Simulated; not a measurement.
# SrZrO3 (model cell, started as cubic perovskite with Zr in the octahedra): a soft mode frozen in, part 2 of 2

Aim: this structure of SrZrO3 (model cell, started as cubic perovskite with Zr in the octahedra) is to be tested for unstable modes, and one is followed downhill.

DFT PBEsol, scalar-relativistic, plane waves, PAW; PAW set soft_1.

So far, highest frequency on the path or at a solved wavevector (cm⁻¹): step 2 (the dispersion) 851. Also lowest frequency on the path (cm⁻¹): step 2 -183.

The structure was built from a prototype and need not be the compound's stable phase.

## Step 4: The mode frozen in, largest atomic shift 0.45 Å

The atoms are moved along the unstable eigenvector, the largest shift by 0.45 Å, with the cell fixed.

input.yaml reads:

```yaml
crystal:
  lattice:
    - [0.0, -4.1298466918, -4.1298466918]
    - [0.0, -4.1298466918, 4.1298466918]
    - [-8.2596933836, -4.1298466918, 0.0]
  atoms:
    - { symbol: Sr, position: [0.25, 0.25, 0.5] }
    - { symbol: Sr, position: [0.75, 0.75, 0.5] }
    - { symbol: Sr, position: [0.0, 0.0, 1.0] }
    - { symbol: Sr, position: [0.5, 0.5, 1.0] }
    - { symbol: Zr, position: [0.375, 0.875, 0.25] }
    - { symbol: Zr, position: [0.875, 0.375, 0.25] }
    - { symbol: Zr, position: [0.125, 0.625, 0.75] }
    - { symbol: Zr, position: [0.625, 0.125, 0.75] }
    - { symbol: O, position: [0.1794814413, 0.1794814413, 0.25] }
    - { symbol: O, position: [0.5705185587, 0.5705185587, 0.25] }
    - { symbol: O, position: [0.8205185587, 0.8205185587, 0.75] }
    - { symbol: O, position: [0.4294814413, 0.4294814413, 0.75] }
    - { symbol: O, position: [0.6794814413, 0.0705185587, 0.25] }
    - { symbol: O, position: [0.0705185587, 0.6794814413, 0.25] }
    - { symbol: O, position: [0.3205185587, 0.9294814413, 0.75] }
    - { symbol: O, position: [0.9294814413, 0.3205185587, 0.75] }
    - { symbol: O, position: [0.5, 0.0, 0.0] }
    - { symbol: O, position: [0.0, 0.5, 0.0] }
    - { symbol: O, position: [0.25, 0.75, 0.5] }
    - { symbol: O, position: [0.75, 0.25, 0.5] }
kpoints:
  mp_grid: { grid: [4, 4, 4] }
hamiltonian:
  xc: pbesol
  pseudopotentials: { kind: paw, paw: { folder: soft_1 }, xc_functional: pbe }
scf:
  occupations: { method: gaussian, width: 0.02 }
output:
  forces: true
  stress: true
  eigenvalues: true
```

On the command line:

```console
$ dft run input.yaml --threads 4 --pin off --max-ram 16384MiB --backend cpu --events-out ev --progress --plain --runs-dir out
```

Numbers of over 12 decimals in the logs are rounded to 6 here.

Output:

```text
[...]
Crystal: 20 atoms, lattice volume = 281.749 Å³
Basis set: ecut = 420 eV, 5563 PW (Γ), exchange–correlation on 80×80×128 points (8 copies of the dense FFT grid, shifted against one another)
Bands: 100, of which v1, the nominal top of the filled ones, is band 80 counted from 1 (79 counted from 0)
Symmetry: 16 space group operations
[...]
k-points: 13 of 64
[...]
k-point 0: bands = [... 76 lower, 8.5737, 8.6101, 8.6187, 8.6187, 12.2051, 12.2051, 12.5333, 12.8494, ... 9 higher]
  k-point 1: bands = [... 76 lower, 8.5842, 8.5842, 8.6458, 8.6458, 12.5338, 12.5338, 12.5731, 12.7958, ... 9 higher]
  k-point 2: bands = [... 76 lower, 8.5751, 8.5751, 8.7890, 8.7890, 12.6682, 12.6873, 13.1712, 13.1712, ... 9 higher]
  k-point 12: bands = [... 76 lower, 8.3346, 8.3346, 8.6298, 8.6298, 12.8955, 12.8955, 14.1659, 14.1659, ... 9 higher]
[key lines of the parts left out:]
SCF converged after 10 iterations
Free energy (F): -37250.130962 eV
Fermi energy:    10.497045 eV
P = ⅓ Tr σ = -3.3089 GPa (-33.089 kbar)
```

Run time: 9.1 s. Hardware: 4 threads of Arm Neoverse V1, shared host; peak memory 1 GiB.

Numbers from this step:

```
pressure                         : -3.309 GPa
gap on the k-mesh                : 3.416 eV
energy from the undistorted cell : -34.66 meV/atom
```

The energy, extrapolated to zero smearing, is -34.66 meV/atom against the undistorted cell.

The run ends at a pressure of -3.31 GPa, with forces up to 0.045 eV/Å.

## Step 5: Energy along the mode, all amplitudes (two of the runs are shown above)

An imaginary frequency means negative curvature, so the energy should fall and then rise again as anharmonic terms take over.

This step gave:

```
depth at the lowest point sampled  : 34.66 meV/atom
largest atomic shift at that point : 0.45 Å
```

Energy from the parent against largest atomic shift:

| largest atomic shift (Å) | energy from the parent (meV/atom) |
| --- | --- |
| 0.000 | 0 |
| 0.040 | -0.588 |
| 0.080 | -2.32 |
| 0.140 | -6.82 |
| 0.220 | -15.4 |
| 0.320 | -27.0 |
| 0.450 | -34.7 |
| 0.600 | -14.8 |

Displacement at unit largest shift by atom:

| atom | x (Å) | y (Å) | z (Å) | size |
| --- | --- | --- | --- | --- |
| Sr1 | 0.00 | 0.00 | 0.00 | 0.00 |
| Sr2 | 0.00 | 0.00 | 0.00 | 0.00 |
| Sr3 | 0.00 | 0.00 | 0.00 | 0.00 |
| Sr4 | 0.00 | 0.00 | 0.00 | 0.00 |
| Zr5 | 0.00 | 0.00 | 0.00 | 0.00 |
| Zr6 | 0.00 | 0.00 | 0.00 | 0.00 |
| Zr7 | 0.00 | 0.00 | 0.00 | 0.00 |
| Zr8 | 0.00 | 0.00 | 0.00 | 0.00 |
| O9 | 0.00 | -1.00 | 0.00 | 1.00 |
| O10 | 0.00 | 1.00 | 0.00 | 1.00 |
| O11 | 0.00 | 1.00 | 0.00 | 1.00 |
| O12 | 0.00 | -1.00 | 0.00 | 1.00 |
| O13 | 0.00 | 0.00 | -1.00 | 1.00 |
| O14 | 0.00 | 0.00 | 1.00 | 1.00 |
| O15 | 0.00 | 0.00 | 1.00 | 1.00 |
| O16 | 0.00 | 0.00 | -1.00 | 1.00 |
| O17 | 0.00 | 0.00 | 0.00 | 0.00 |
| O18 | 0.00 | 0.00 | 0.00 | 0.00 |
| O19 | 0.00 | 0.00 | 0.00 | 0.00 |
| O20 | 0.00 | 0.00 | 0.00 | 0.00 |

The lowest of the steps tried is at 0.45 Å, 34.7 meV/atom below the parent; the bottom of the well need not coincide with a step.

## Step 6: Relaxation from the frozen mode

Starting from the lowest point found, all atoms and the cell are let go, so that strain and other modes of the same symmetry can join in.

Changes to input.yaml since step 4:

```diff
@@ -32,3 +32,3 @@
 scf:
-  occupations: { method: gaussian, width: 0.02 }
+  occupations: { method: fixed }
 output:
@@ -37 +37,6 @@
   eigenvalues: true
+relax:
+  adjacent_minimum: "off"
+  f_tol: 0.002
+  max_steps: 120
+  cell: { stress_tol: 0.03 }
```

Output:

```text
[...]
Crystal: 20 atoms, lattice volume = 281.749 Å³
Basis set: ecut = 420 eV, 5563 PW (Γ), exchange–correlation on 80×80×128 points (8 copies of the dense FFT grid, shifted against one another)
Bands: 100, of which v1, the nominal top of the filled ones, is band 80 counted from 1 (79 counted from 0)
Symmetry: 16 space group operations
[...]
k-points: 13 of 64
[...]
SCF iter   1: F=—  HF=-37251.222802 eV  |F-HF|=—  |Δ(HF+E_count)|=         —  Δρ=5.77e-2  dr2=6.70e0  ethr=3.10e-3  ⟨swp⟩=5.5  Hψ=5315  notcnv=0  defer=217
[...]
SCF iter  10: F=-37250.130962 eV  HF=-37250.130962 eV  |F-HF|=2.18e-11  |Δ(HF+E_count)|=   6.80e-9  Δρ=3.11e-6  dr2=2.60e-8  ethr=6.25e-11  ⟨swp⟩=20.2  Hψ=9694  notcnv=0
SCF 1 converged in 10 iterations: F = -37250.130962 eV  dr2 = 2.60e-8
[...]
relax step   1: F+E_penalty+E_count = -37250.13096240 eV  Δ(F+E_penalty+E_count) = +0.000e0 eV  max|allowed force component| = 4.525e-2 eV/Å  Δτ_max = 0.0000 Å  P = -3.309 GPa  Ω = 281.749 Å³  (10 SCF iters, dr2 threshold 1.00e-7 eV, accepted)
Crystal: 20 atoms, lattice volume = 271.327 Å³
Basis set: ecut = 420 eV, 5331 PW (Γ), exchange–correlation on 80×80×128 points (8 copies of the dense FFT grid, shifted against one another)
[...]
iter 1 solved again at ethr=2.52e-5 eV; its pass at ethr=3.10e-3 eV (dr2=4.03e-2 eV) is discarded
[...]
SCF iter   6: F=-37250.276508 eV  HF=-37250.276507 eV  |F-HF|=4.80e-7  |Δ(HF+E_count)|=   1.42e-5  Δρ=2.90e-5  dr2=1.39e-6  ethr=1.25e-9  ⟨swp⟩=15.9  Hψ=10035  notcnv=0
SCF 2 converged in 6 iterations: F = -37250.276508 eV  dr2 = 1.39e-6
[...]
relax step   2: F+E_penalty+E_count = -37250.27650753 eV  Δ(F+E_penalty+E_count) = -1.455e-1 eV  max|allowed force component| = 4.530e-2 eV/Å  Δτ_max = 0.0425 Å  P = +2.081 GPa  Ω = 271.327 Å³  energy of the carried Pulay correction = +2.090e-2 eV  (6 SCF iters, dr2 threshold 2.00e-6 eV, accepted)
Crystal: 20 atoms, lattice volume = 274.356 Å³
Basis set: ecut = 420 eV, 5483 PW (Γ), exchange–correlation on 80×80×128 points (8 copies of the dense FFT grid, shifted against one another)
[...]
SCF iter   5: F=-37250.293069 eV  HF=-37250.293070 eV  |F-HF|=1.26e-6  |Δ(HF+E_count)|=   2.86e-6  Δρ=2.78e-5  dr2=1.71e-6  ethr=1.25e-9  ⟨swp⟩=15.8  Hψ=8844  notcnv=0
SCF 3 converged in 5 iterations: F = -37250.293069 eV  dr2 = 1.71e-6
relax step   3: F+E_penalty+E_count = -37250.29306914 eV  Δ(F+E_penalty+E_count) = -1.656e-2 eV  max|allowed force component| = 5.578e-3 eV/Å  Δτ_max = 0.0017 Å  P = +0.119 GPa  Ω = 274.356 Å³  energy of the carried Pulay correction = +1.474e-2 eV  (5 SCF iters, dr2 threshold 2.00e-6 eV, accepted)
[...]
relax step   4: F+E_penalty+E_count = -37250.29355680 eV  Δ(F+E_penalty+E_count) = -4.877e-4 eV  max|allowed force component| = 2.337e-3 eV/Å  Δτ_max = 0.0008 Å  P = +0.001 GPa  Ω = 274.485 Å³  energy of the carried Pulay correction = +1.448e-2 eV  (4 SCF iters, dr2 threshold 6.22e-7 eV, accepted)
[...]
relax step   5: F+E_penalty+E_count = -37250.29357463 eV  Δ(F+E_penalty+E_count) = -1.783e-5 eV  max|allowed force component| = 2.182e-5 eV/Å  Δτ_max = 0.0005 Å  P = -0.001 GPa  Ω = 274.481 Å³  energy of the carried Pulay correction = +1.449e-2 eV  (5 SCF iters, dr2 threshold 3.02e-9 eV, accepted)
[...]
relax step   6: F+E_penalty+E_count = -37250.28306343 eV  Δ(F+E_penalty+E_count) = +1.051e-2 eV  max|allowed force component| = 1.698e-4 eV/Å  Δτ_max = 0.0000 Å  P = -0.084 GPa  Ω = 274.481 Å³  stress off target by 1.19e-1 GPa  SCF on the basis re-selected at this cell (its energy is not comparable with the rows above)  (7 SCF iters)
[...]
relax step   7: F+E_penalty+E_count = -37250.28346596 eV  Δ(F+E_penalty+E_count) = -4.025e-4 eV  max|allowed force component| = 1.670e-4 eV/Å  Δτ_max = 0.0010 Å  P = -0.002 GPa  Ω = 274.315 Å³  energy of the carried Pulay correction = +3.249e-4 eV  (5 SCF iters, dr2 threshold 3.55e-8 eV, accepted)
[...]
SCF iter   1: F=—  HF=-37250.283040 eV  |F-HF|=—  |Δ(HF+E_count)|=         —  Δρ=8.40e-6  dr2=4.72e-8  ethr=1.65e-7  ⟨swp⟩=4.1  Hψ=9129  notcnv=0  defer=234
eigensolver tolerance schedule: the retry pair's looser diagonalisation over-reported the residual by 5583.82 of it (diagonalisation noise at 0.42 of the residual, at the tolerance the schedule requests for it); recorded, not acted on — ethr = c·dr2/N_el stays at c = 1.0e-1
[...]
SCF iter   2: F=—  HF=-37250.283025 eV  |F-HF|=—  |Δ(HF+E_count)|=   1.53e-5  Δρ=3.43e-6  dr2=5.53e-9  ethr=2.95e-11  ⟨swp⟩=3.9  Hψ=3515  notcnv=0  defer=233
[...]
SCF iter   5: F=-37250.283025 eV  HF=-37250.283025 eV  |F-HF|=0.00e0  |Δ(HF+E_count)|=  8.73e-11  Δρ=8.43e-8  dr2=1.41e-11  ethr=1.00e-12  ⟨swp⟩=19.2  Hψ=10265  notcnv=0
SCF 8 converged in 5 iterations: F = -37250.283025 eV  dr2 = 1.41e-11
relax step   8: F+E_penalty+E_count = -37250.28302465 eV  Δ(F+E_penalty+E_count) = +4.413e-4 eV  max|allowed force component| = 1.672e-4 eV/Å  Δτ_max = 0.0000 Å  P = -0.004 GPa  Ω = 274.315 Å³  stress off target by 5.35e-3 GPa  SCF on the basis re-selected at this cell (its energy is not comparable with the rows above)  (5 SCF iters)
[...]
SCF converged after 5 iterations
Free energy (F): -37250.283025 eV
[...]
Internal energy: -37250.283025 eV  (E = F + TS)
E sigma→0 (E₀):  -37250.283025 eV
Fermi energy:    9.078297 eV
[...]
--- Forces (eV/Å), atoms counted from 1 ---
  atom   1  Sr    -0.00000000    -0.00000000     0.00000000
  atom   2  Sr     0.00000000     0.00000000    -0.00000000
  atom   3  Sr     0.00000000     0.00000000     0.00000000
  atom   4  Sr     0.00000000    -0.00000000     0.00000000
  atom   5  Zr     0.00016722     0.00000000     0.00000000
  atom   6  Zr     0.00016722    -0.00000000    -0.00000000
  atom   7  Zr    -0.00016722     0.00000000     0.00000000
  atom   8  Zr    -0.00016722    -0.00000000    -0.00000000
  atom   9  O      0.00001917     0.00003510    -0.00000000
  atom  10  O      0.00001917    -0.00003510     0.00000000
  atom  11  O     -0.00001917    -0.00003510     0.00000000
  atom  12  O     -0.00001917     0.00003510    -0.00000000
  atom  13  O      0.00001917    -0.00000000     0.00003510
  atom  14  O      0.00001917    -0.00000000    -0.00003510
  atom  15  O     -0.00001917     0.00000000    -0.00003510
  atom  16  O     -0.00001917    -0.00000000     0.00003510
  atom  17  O     -0.00000000     0.00000000    -0.00000000
  atom  18  O      0.00000000     0.00000000     0.00000000
  atom  19  O      0.00000000    -0.00000000    -0.00000000
  atom  20  O     -0.00000000     0.00000000     0.00000000
  max |Σ_I F_I| component: 3.49e-18 eV/Å
--- Stress (GPa, compression-positive) ---
       -0.000455       0.000000       0.000000
        0.000000      -0.005353      -0.000000
        0.000000      -0.000000      -0.005353
  P = ⅓ Tr σ = -0.0037 GPa (-0.037 kbar)
--- Band table (eV; the first three rows and the last of 13) ---
  k-point 0: bands = [... 76 lower, 8.9174, 8.9174, 8.9994, 8.9994, 12.5452, 12.5452, 13.0593, 13.3437, ... 16 higher]
  k-point 1: bands = [... 76 lower, 8.9393, 8.9393, 8.9879, 8.9879, 12.8578, 12.8578, 13.0955, 13.2959, ... 16 higher]
  k-point 2: bands = [... 76 lower, 8.9717, 8.9717, 9.0783, 9.0783, 13.1815, 13.1984, 13.4542, 13.4542, ... 16 higher]
  k-point 12: bands = [... 76 lower, 8.7264, 8.7264, 8.8973, 8.8973, 13.2672, 13.2672, 14.6606, 14.6606, ... 16 higher]
--- Relaxed structure (6 steps of the walk, 6 accepted, 2 SCFs on fresh bases) ---
  F+E_penalty+E_count = -37250.28302465 eV   max|allowed force component| = 1.672e-4 eV/Å   (the final SCF, on the basis selected at the relaxed cell)
  cell:  # Å, volume = 274.3152 Å³
    - [0, -4.057552, -4.057552]
    - [0, -4.057552, 4.057552]
    - [-8.330893, -4.057552, 0]
  atoms:
    - { symbol: Sr, position: [0.250000, 0.250000, 0.5] }
    - { symbol: Sr, position: [0.750000, 0.750000, 0.5] }
    - { symbol: Sr, position: [1.1102295878359328e-16, 1.1102164614143802e-16, 1.0] }
    - { symbol: Sr, position: [0.500000, 0.500000, 1.0] }
    - { symbol: Zr, position: [0.374813, 0.874813, 0.250374] }
    - { symbol: Zr, position: [0.874813, 0.374813, 0.250374] }
    - { symbol: Zr, position: [0.125187, 0.625187, 0.749626] }
    - { symbol: Zr, position: [0.625187, 0.125187, 0.749626] }
    - { symbol: O, position: [0.184385, 0.184385, 0.250531] }
    - { symbol: O, position: [0.565084, 0.565084, 0.250531] }
    - { symbol: O, position: [0.815615, 0.815615, 0.749469] }
    - { symbol: O, position: [0.434916, 0.434916, 0.749469] }
    - { symbol: O, position: [0.684385, 0.065084, 0.250531] }
    - { symbol: O, position: [0.065084, 0.684385, 0.250531] }
    - { symbol: O, position: [0.315615, 0.934916, 0.749469] }
    - { symbol: O, position: [0.934916, 0.315615, 0.749469] }
    - { symbol: O, position: [0.500000, 0.0, 0] }
    - { symbol: O, position: [0.0, 0.500000, 0] }
    - { symbol: O, position: [0.250000, 0.750000, 0.5] }
    - { symbol: O, position: [0.750000, 0.250000, 0.5] }
```

Wall time 72 s (4 threads); peak memory 1 GiB; 4.7 min of CPU time.

Step by step:

| step | energy less that of the first step (eV) | largest force component (eV/Å) | pressure (GPa) | volume (Å³) |
| --- | --- | --- | --- | --- |
| 1 | 0.0000 | 0.0453 | -3.31 | 281.75 |
| 2 | -0.1455 | 0.0453 | 2.08 | 271.33 |
| 3 | -0.1621 | 0.0056 | 0.12 | 274.36 |
| 4 | -0.1626 | 0.0023 | 0.00 | 274.49 |
| 5 | -0.1626 | 0.0000 | 0.00 | 274.48 |
| 6* | -0.1521 | 0.0002 | -0.08 | 274.48 |
| 7 | -0.1525 | 0.0002 | 0.00 | 274.32 |
| 8* | -0.1521 | 0.0002 | 0.00 | 274.32 |

Relaxation steps marked * repeat the geometry before them on a plane-wave basis chosen anew for their cell, so energy and pressure can jump there.

Forces are held to the 16 operations that the run works with; a distortion that breaks them can't arise in this run.

| conventional cell, symmetrised | before | after | change |
| --- | --- | --- | --- |
| a (Å) | 5.840 | 5.738 | -1.8 % |
| b (Å) | 5.840 | 5.738 | -1.8 % |
| c (Å) | 16.519 | 16.662 | +0.9 % |
| volume (Å³/atom) | 14.09 | 13.72 | -2.6 % |

The atoms that moved most (Å, as changes of fractional coordinates times the final cell):

| atom | dx | dy | dz | length |
| --- | --- | --- | --- | --- |
| O11 | 0.004 | 0.042 | 0.000 | 0.042 |
| O14 | -0.004 | 0.000 | 0.042 | 0.042 |
| O13 | -0.004 | 0.000 | -0.042 | 0.042 |
| O9 | -0.004 | -0.042 | 0.000 | 0.042 |
| O12 | 0.004 | -0.042 | 0.000 | 0.042 |
| O15 | 0.004 | 0.000 | 0.042 | 0.042 |
| O16 | 0.004 | 0.000 | -0.042 | 0.042 |
| O10 | -0.004 | 0.042 | 0.000 | 0.042 |

This step gave:

```
pressure          : -0.003720 GPa
gap on the k-mesh : 3.467 eV
volume per atom   : 13.72 Å³
```

The distorted start has space group I4/mcm; the relaxation ends in I4/mcm.

## Step 7: The new phase in its own primitive cell

The relaxed structure is symmetrised, reduced to its primitive cell and relaxed tightly, as its phonons need.

input.yaml reads:

```yaml
crystal:
  lattice:
    - [-2.8691228476, 2.8691228476, 8.3308928343]
    - [2.8691228476, -2.8691228476, 8.3308928343]
    - [2.8691228476, 2.8691228476, -8.3308928343]
  atoms:
    - { symbol: Sr, position: [0.25, 0.75, 0.5] }
    - { symbol: Sr, position: [0.75, 0.25, 0.5] }
    - { symbol: Sr, position: [0.5, 0.0, 0.5] }
    - { symbol: Sr, position: [0.0, 0.5, 0.5] }
    - { symbol: Zr, position: [0.6251870472, 0.6251870472, 0.0] }
    - { symbol: Zr, position: [0.1251870472, 0.1251870472, 0.0] }
    - { symbol: Zr, position: [0.8748129528, 0.8748129528, 0.0] }
    - { symbol: Zr, position: [0.3748129528, 0.3748129528, 0.0] }
    - { symbol: O, position: [0.9349159318, 0.4349159318, 0.1193007649] }
    - { symbol: O, position: [0.3156151669, 0.8156151669, 0.8806992351] }
    - { symbol: O, position: [0.0650840682, 0.5650840682, 0.8806992351] }
    - { symbol: O, position: [0.6843848331, 0.1843848331, 0.1193007649] }
    - { symbol: O, position: [0.8156151669, 0.9349159318, 0.5] }
    - { symbol: O, position: [0.4349159318, 0.3156151669, 0.5] }
    - { symbol: O, position: [0.1843848331, 0.0650840682, 0.5] }
    - { symbol: O, position: [0.5650840682, 0.6843848331, 0.5] }
    - { symbol: O, position: [0.5, 0.5, 0.0] }
    - { symbol: O, position: [0.0, 0.0, 0.0] }
    - { symbol: O, position: [0.75, 0.75, 0.0] }
    - { symbol: O, position: [0.25, 0.25, 0.0] }
kpoints:
  mp_grid: { grid: [6, 6, 6] }
hamiltonian:
  xc: pbesol
  pseudopotentials: { kind: paw, paw: { folder: soft_1 }, xc_functional: pbe }
scf:
  occupations: { method: fixed }
output:
  forces: true
  stress: true
  eigenvalues: true
relax:
  adjacent_minimum: "off"
  f_tol: 0.001
  max_steps: 60
  cell: { stress_tol: 0.01 }
```

Output:

```text
[...]
- { symbol: O, position: [0.6843848331, 0.1843848331, 0.119301] }
    - { symbol: O, position: [0.815615, 0.934916, 0.5] }
    - { symbol: O, position: [0.4349159318, 0.3156151669, 0.5] }
    - { symbol: O, position: [0.184385, 0.065084, 0.5] }
    - { symbol: O, position: [0.5650840682, 0.6843848331, 0.5] }
    - { symbol: O, position: [0.5, 0.5, 0.0] }
    - { symbol: O, position: [0.0, 0.0, 0.0] }
    - { symbol: O, position: [0.750000, 0.750000, 0.0] }
    - { symbol: O, position: [0.25, 0.25, 0.0] }
[key lines of the parts left out:]
SCF converged after 7 iterations
Free energy (F): -37250.283358 eV
Fermi energy:    9.078227 eV
P = ⅓ Tr σ = -0.0043 GPa (-0.043 kbar)
```

Run time: 47 s. Hardware: 4 threads; peak memory 1.3 GiB.

Little changed from the start: no atom moved by 0.005 Å and no cell edge by 0.1 %.

Numbers from this step:

```
pressure           : -0.004307 GPa
direct gap on mesh : 3.546 eV
```

The largest force component left is 0.16 meV/Å and the pressure is -0.004 GPa, within the tolerances set. The cell now holds 13.72 Å³/atom.

## Step 8: The phases reached

The phases reached along the modes that were followed are set side by side.

Energies are those of the first relaxation, on the mesh of the frozen mode; space group, volume and gap are those of the last relaxation. Phases, by row:

| mode frozen in | space group | energy from parent (meV/atom) | volume (Å³/atom) | gap on mesh (eV) | lowest zone-centre optical mode (cm⁻¹) | largest shift (Å) |
| --- | --- | --- | --- | --- | --- | --- |
| parent | Pm-3m | 0 | 14.09 | 3.313 | – | – |
| q = (-0.5, -0.5, -0.5), 183i cm⁻¹ | I4/mcm | -46.31 | 13.7 | 3.713 | -87.3 | 0.492 |
| q = (-0.5, -0.5, -0.5), 183i cm⁻¹ | R-3c | -49.22 | 13.73 | 3.705 | -47.8 | 0.408 |
| q = (-0.5, -0.5, -0.5), 183i cm⁻¹ | Imma | -52.18 | 13.7 | 3.597 | 72.6 | 0.496 |
| q = (0.25, -0.5, -0.5), 177i cm⁻¹ | I4/mcm | -42.26 | 13.72 | 3.467 | – | 0.484 |

## Step 9: What came out

| Item | Value |
| --- | --- |
| unstable mode of the parent | q = (0.25, -0.5, -0.5), 177i cm⁻¹ |
| depth at the lowest point sampled | 34.7 meV/atom |
| largest atomic shift at that point | 0.45 Å |
| space group reached (within 0.01 Å) | I4/mcm |
| energy gained over the parent (first relaxation, on the mesh of the frozen mode) | 42.3 meV/atom |
| volume per atom, phase reached | 13.7 Å³ |
| gap on the k-mesh, phase reached | 3.47 eV |

What this shows: Along this mode the structure falls into I4/mcm, 42.3 meV/atom below the parent. At the parent's cell the well is 34.66 meV/atom deep on the steps tried, with its lowest point at a shift of 0.45 Å. Relaxing atoms and cell changes the gain by +7.60 meV/atom against the lowest step (energies at zero smearing). The modes of the phase reached were not computed on this path. Of the 4 patterns followed to their end from this parent, this one ends 9.92 meV/atom above the lowest, Imma. Each path keeps the symmetry of its pattern, so a lower phase may lie along a pattern not tried. The PAW files were made for PBE and serve the other functionals too. The starting cell was built on a prototype and not taken from a measurement, so the phase need not exist.

[Logs are printed without paths, hosts, clocks, repeated set-up lines and the standing remarks that a program may print on its own settings, such as how far it seeks lower states.]

[Hosts, paths, dates, database ids (printed as entryN), source tags and the programs' standing remarks are cut or masked in the printed files.]
